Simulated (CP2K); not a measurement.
# Inner-shell spectrum of butanone, part 2 of 2

Where do the core excitations of butanone lie (O K edge), and which settings decide that?

CP2K 2026.2; core excitations of butanone by linear-response TDDFT with core-valence separation.

So far. Step 4 (GW2X correction, O K edge): Against PBEh(45%) in aug-cc-pVDZ, the leading line moves by +4.89 eV, to 531.39 eV. Step 5 (Another functional, O K edge): Against PBEh(45%) in aug-cc-pVDZ, the leading line moves by +2.37 eV, to 528.87 eV. The next line of O5 over the strength cut lies 5.78 eV higher, against 5.42.

### 6. Another basis, O K edge

Level of this step: core excitations by linear-response TDDFT with core-valence separation, all-electron GAPW, PBEh(45%) (CP2K).

Changed: basis from aug-cc-pVDZ to aug-pc-1.

Input file run.inp:

```
&GLOBAL
  PROJECT mol
  RUN_TYPE ENERGY
  PRINT_LEVEL LOW
  PREFERRED_DIAG_LIBRARY SCALAPACK
&END GLOBAL
&FORCE_EVAL
  &DFT
    BASIS_SET_FILE_NAME EMSL_BASIS_SETS
    POTENTIAL_FILE_NAME POTENTIAL
    AUTO_BASIS RI_XAS MEDIUM
    CHARGE 0
    &MGRID
      CUTOFF 300
      REL_CUTOFF 50
      NGRIDS 5
    &END MGRID
    &QS
      METHOD GAPW
    &END QS
    &POISSON
      PERIODIC NONE
      PSOLVER WAVELET
    &END POISSON
    &SCF
      SCF_GUESS ATOMIC
      EPS_SCF 1.0E-07
      MAX_SCF 60
    &END SCF
    &XC
      &XC_FUNCTIONAL
        &HYB_GGA_XC_PBEH
          _BETA 0.45
        &END HYB_GGA_XC_PBEH
      &END XC_FUNCTIONAL
      &HF
        FRACTION 0.45
        &MEMORY
          MAX_MEMORY 6000
        &END MEMORY
      &END HF
    &END XC
    &XAS_TDP
      &DONOR_STATES
        DEFINE_EXCITED BY_INDEX
        ATOM_LIST 5
        STATE_TYPES 1s
        N_SEARCH 5
        LOCALIZE
      &END DONOR_STATES
      TAMM_DANCOFF T
      N_EXCITED 30
      GRID O 150 200
      &KERNEL
        RI_REGION 3
        &XC_FUNCTIONAL
          &HYB_GGA_XC_PBEH
            _BETA 0.45
          &END HYB_GGA_XC_PBEH
        &END XC_FUNCTIONAL
        &EXACT_EXCHANGE
          FRACTION 0.45
        &END EXACT_EXCHANGE
      &END KERNEL
    &END XAS_TDP
    &LOCALIZE
    &END LOCALIZE
  &END DFT
  &SUBSYS
    &CELL
      ABC 14 14 14
      PERIODIC NONE
    &END CELL
    &TOPOLOGY
      &CENTER_COORDINATES
      &END CENTER_COORDINATES
    &END TOPOLOGY
    &COORD
      C     1.573933    0.276887   -0.387886
      C     0.626617   -0.667083    0.373358
      C    -0.789412   -0.635057   -0.185106
      C    -1.655811    0.550785    0.194292
      O    -1.210154   -1.531063   -0.910724
      H     2.588390    0.218736    0.027859
      H     1.248055    1.323842   -0.322523
      H     1.627683    0.002647   -1.449906
      H     0.986314   -1.701267    0.300107
      H     0.603033   -0.383146    1.437289
      H    -1.136088    1.501481    0.001883
      H    -1.859988    0.519447    1.276739
      H    -2.602572    0.523790   -0.355381
    &END COORD
    &KIND C
      BASIS_SET aug-pc-1
      POTENTIAL ALL
    &END KIND
    &KIND O
      BASIS_SET aug-pc-1
      POTENTIAL ALL
    &END KIND
    &KIND H
      BASIS_SET aug-pc-1
      POTENTIAL ALL
    &END KIND
  &END SUBSYS
&END FORCE_EVAL
```

Command:

```console
$ OMP_NUM_THREADS=2 cp2k.psmp -i run.inp -o run.out
```

Numbers of over 12 decimals in the logs are rounded to 6 here.

The program printed:

```text
 [... SCF ...]
 Total energy:                                              -232.181315
 [...]
  # Start of calculations for donor state of type 1s for atom   5 of kind O
    The following localized MO(s) have been associated with the donor state(s)
    based on the overlap with the components of a minimal STO basis:
                                             Spin   MO index     overlap(sum)
                                                1          1          0.99349
    The next best overlap for spin 1 is 0.00000 for MO with index    1
    Mulliken population analysis retricted to the associated MO(s) yields:
                                                  Spin  MO index     charge
                                                     1         1      0.993
    Calculations done:
    First singlet XAS excitation energy (eV):                525.941216
  !===========================================================================!
  !     End of TDDFPT driven X-rays absorption spectroscopy calculations      !
  !===========================================================================!
 ENERGY| Total FORCE_EVAL ( QS ) energy [hartree]           -232.181315
```

Run time: 80 s. Hardware: 2 threads of Arm Neoverse V1, shared host; peak memory 2.1 GiB; 2.3 min of CPU time.

Against PBEh(45%) in aug-cc-pVDZ, the leading line moves by -0.56 eV, to 525.94 eV. The next line of O5 over the strength cut lies 7.23 eV higher, against 5.42.

```tsv
atom	energy (eV)	states	strength, one atom
O5 (bonded to C)	525.94	1	0.0463
	533.17	1	0.0019
	533.67	1	0.0029
	534.35	1	0.0016
```

### 7. Full TDDFT, O K edge

Changed: the Tamm–Dancoff approximation dropped. The orbitals of the earlier run with this functional and basis are copied in, so most of the SCF is skipped.

Input file run.inp:

```
&GLOBAL
  PROJECT mol
  RUN_TYPE ENERGY
  PRINT_LEVEL LOW
  PREFERRED_DIAG_LIBRARY SCALAPACK
&END GLOBAL
&FORCE_EVAL
  &DFT
    BASIS_SET_FILE_NAME EMSL_BASIS_SETS
    POTENTIAL_FILE_NAME POTENTIAL
    AUTO_BASIS RI_XAS MEDIUM
    CHARGE 0
    &MGRID
      CUTOFF 300
      REL_CUTOFF 50
      NGRIDS 5
    &END MGRID
    &QS
      METHOD GAPW
    &END QS
    &POISSON
      PERIODIC NONE
      PSOLVER WAVELET
    &END POISSON
    &SCF
      SCF_GUESS RESTART
      EPS_SCF 1.0E-07
      MAX_SCF 60
    &END SCF
    &XC
      &XC_FUNCTIONAL
        &HYB_GGA_XC_PBEH
          _BETA 0.45
        &END HYB_GGA_XC_PBEH
      &END XC_FUNCTIONAL
      &HF
        FRACTION 0.45
        &MEMORY
          MAX_MEMORY 6000
        &END MEMORY
      &END HF
    &END XC
    &XAS_TDP
      &DONOR_STATES
        DEFINE_EXCITED BY_INDEX
        ATOM_LIST 5
        STATE_TYPES 1s
        N_SEARCH 5
        LOCALIZE
      &END DONOR_STATES
      TAMM_DANCOFF F
      N_EXCITED 30
      GRID O 150 200
      &KERNEL
        RI_REGION 3
        &XC_FUNCTIONAL
          &HYB_GGA_XC_PBEH
            _BETA 0.45
          &END HYB_GGA_XC_PBEH
        &END XC_FUNCTIONAL
        &EXACT_EXCHANGE
          FRACTION 0.45
        &END EXACT_EXCHANGE
      &END KERNEL
    &END XAS_TDP
    &LOCALIZE
    &END LOCALIZE
  &END DFT
  &SUBSYS
    &CELL
      ABC 14 14 14
      PERIODIC NONE
    &END CELL
    &TOPOLOGY
      &CENTER_COORDINATES
      &END CENTER_COORDINATES
    &END TOPOLOGY
    &COORD
      C     1.573933    0.276887   -0.387886
      C     0.626617   -0.667083    0.373358
      C    -0.789412   -0.635057   -0.185106
      C    -1.655811    0.550785    0.194292
      O    -1.210154   -1.531063   -0.910724
      H     2.588390    0.218736    0.027859
      H     1.248055    1.323842   -0.322523
      H     1.627683    0.002647   -1.449906
      H     0.986314   -1.701267    0.300107
      H     0.603033   -0.383146    1.437289
      H    -1.136088    1.501481    0.001883
      H    -1.859988    0.519447    1.276739
      H    -2.602572    0.523790   -0.355381
    &END COORD
    &KIND C
      BASIS_SET aug-cc-pVDZ
      POTENTIAL ALL
    &END KIND
    &KIND O
      BASIS_SET aug-cc-pVDZ
      POTENTIAL ALL
    &END KIND
    &KIND H
      BASIS_SET aug-cc-pVDZ
      POTENTIAL ALL
    &END KIND
  &END SUBSYS
&END FORCE_EVAL
```

The program printed:

```text
 [... SCF ...]
 Total energy:                                              -232.244584
 [...]
  # Start of calculations for donor state of type 1s for atom   5 of kind O
    The following localized MO(s) have been associated with the donor state(s)
    based on the overlap with the components of a minimal STO basis:
                                             Spin   MO index     overlap(sum)
                                                1          1          0.99547
    The next best overlap for spin 1 is 0.00000 for MO with index    1
    Mulliken population analysis retricted to the associated MO(s) yields:
                                                  Spin  MO index     charge
                                                     1         1      0.996
    Calculations done:
    First singlet XAS excitation energy (eV):                526.500572
  !===========================================================================!
  !     End of TDDFPT driven X-rays absorption spectroscopy calculations      !
  !===========================================================================!
 ENERGY| Total FORCE_EVAL ( QS ) energy [hartree]           -232.244584
```

Elapsed: 23 s, on 2 threads; peak memory 2.1 GiB; 40 s of CPU time.

Against PBEh(45%) in aug-cc-pVDZ, the leading lines stay where they were.

### 8. The O K edge level by level

```tsv
level	exact exchange (%)	O5 (eV)
PBEh(45%)	45	526.50
BHandHLYP	50	528.87
PBEh(45%) + GW2X	45	531.39
```

Leading lines.

### 9. Summary of results

| Property | Result |
| --- | --- |
| O 1s ionisation energy, PBEh(45%) + GW2X | O5 537.61 eV |
| O K edge, leading lines, PBEh(45%) + GW2X | O5 531.39 eV |

At the O K edge the leading line of O5 moves from 526.5 eV (PBEh(45%)) to 528.9 eV (BHandHLYP); with GW2X it lies at 531.4 eV (PBEh(45%)). Lines are vertical, at one geometry, with no vibrational structure. GW2X ionisation energies and lines can be off by 1 to 2 eV either way, and a good line position may hide errors that cancel. These values hold no scalar relativity, about 0.4 eV for O 1s. Rydberg lines, and the discretised continuum above threshold, depend on the basis and the box.

[Banner, clock and machine lines of the logs are left out without a mark of their own.]

[Logs are printed without paths, hosts, clocks, repeated set-up lines and the standing remarks that a program may print on its own settings, such as how far it seeks lower states.]

[Hosts, paths, dates, database ids (printed as entryN), source tags and the programs' standing remarks are cut or masked in the printed files.]
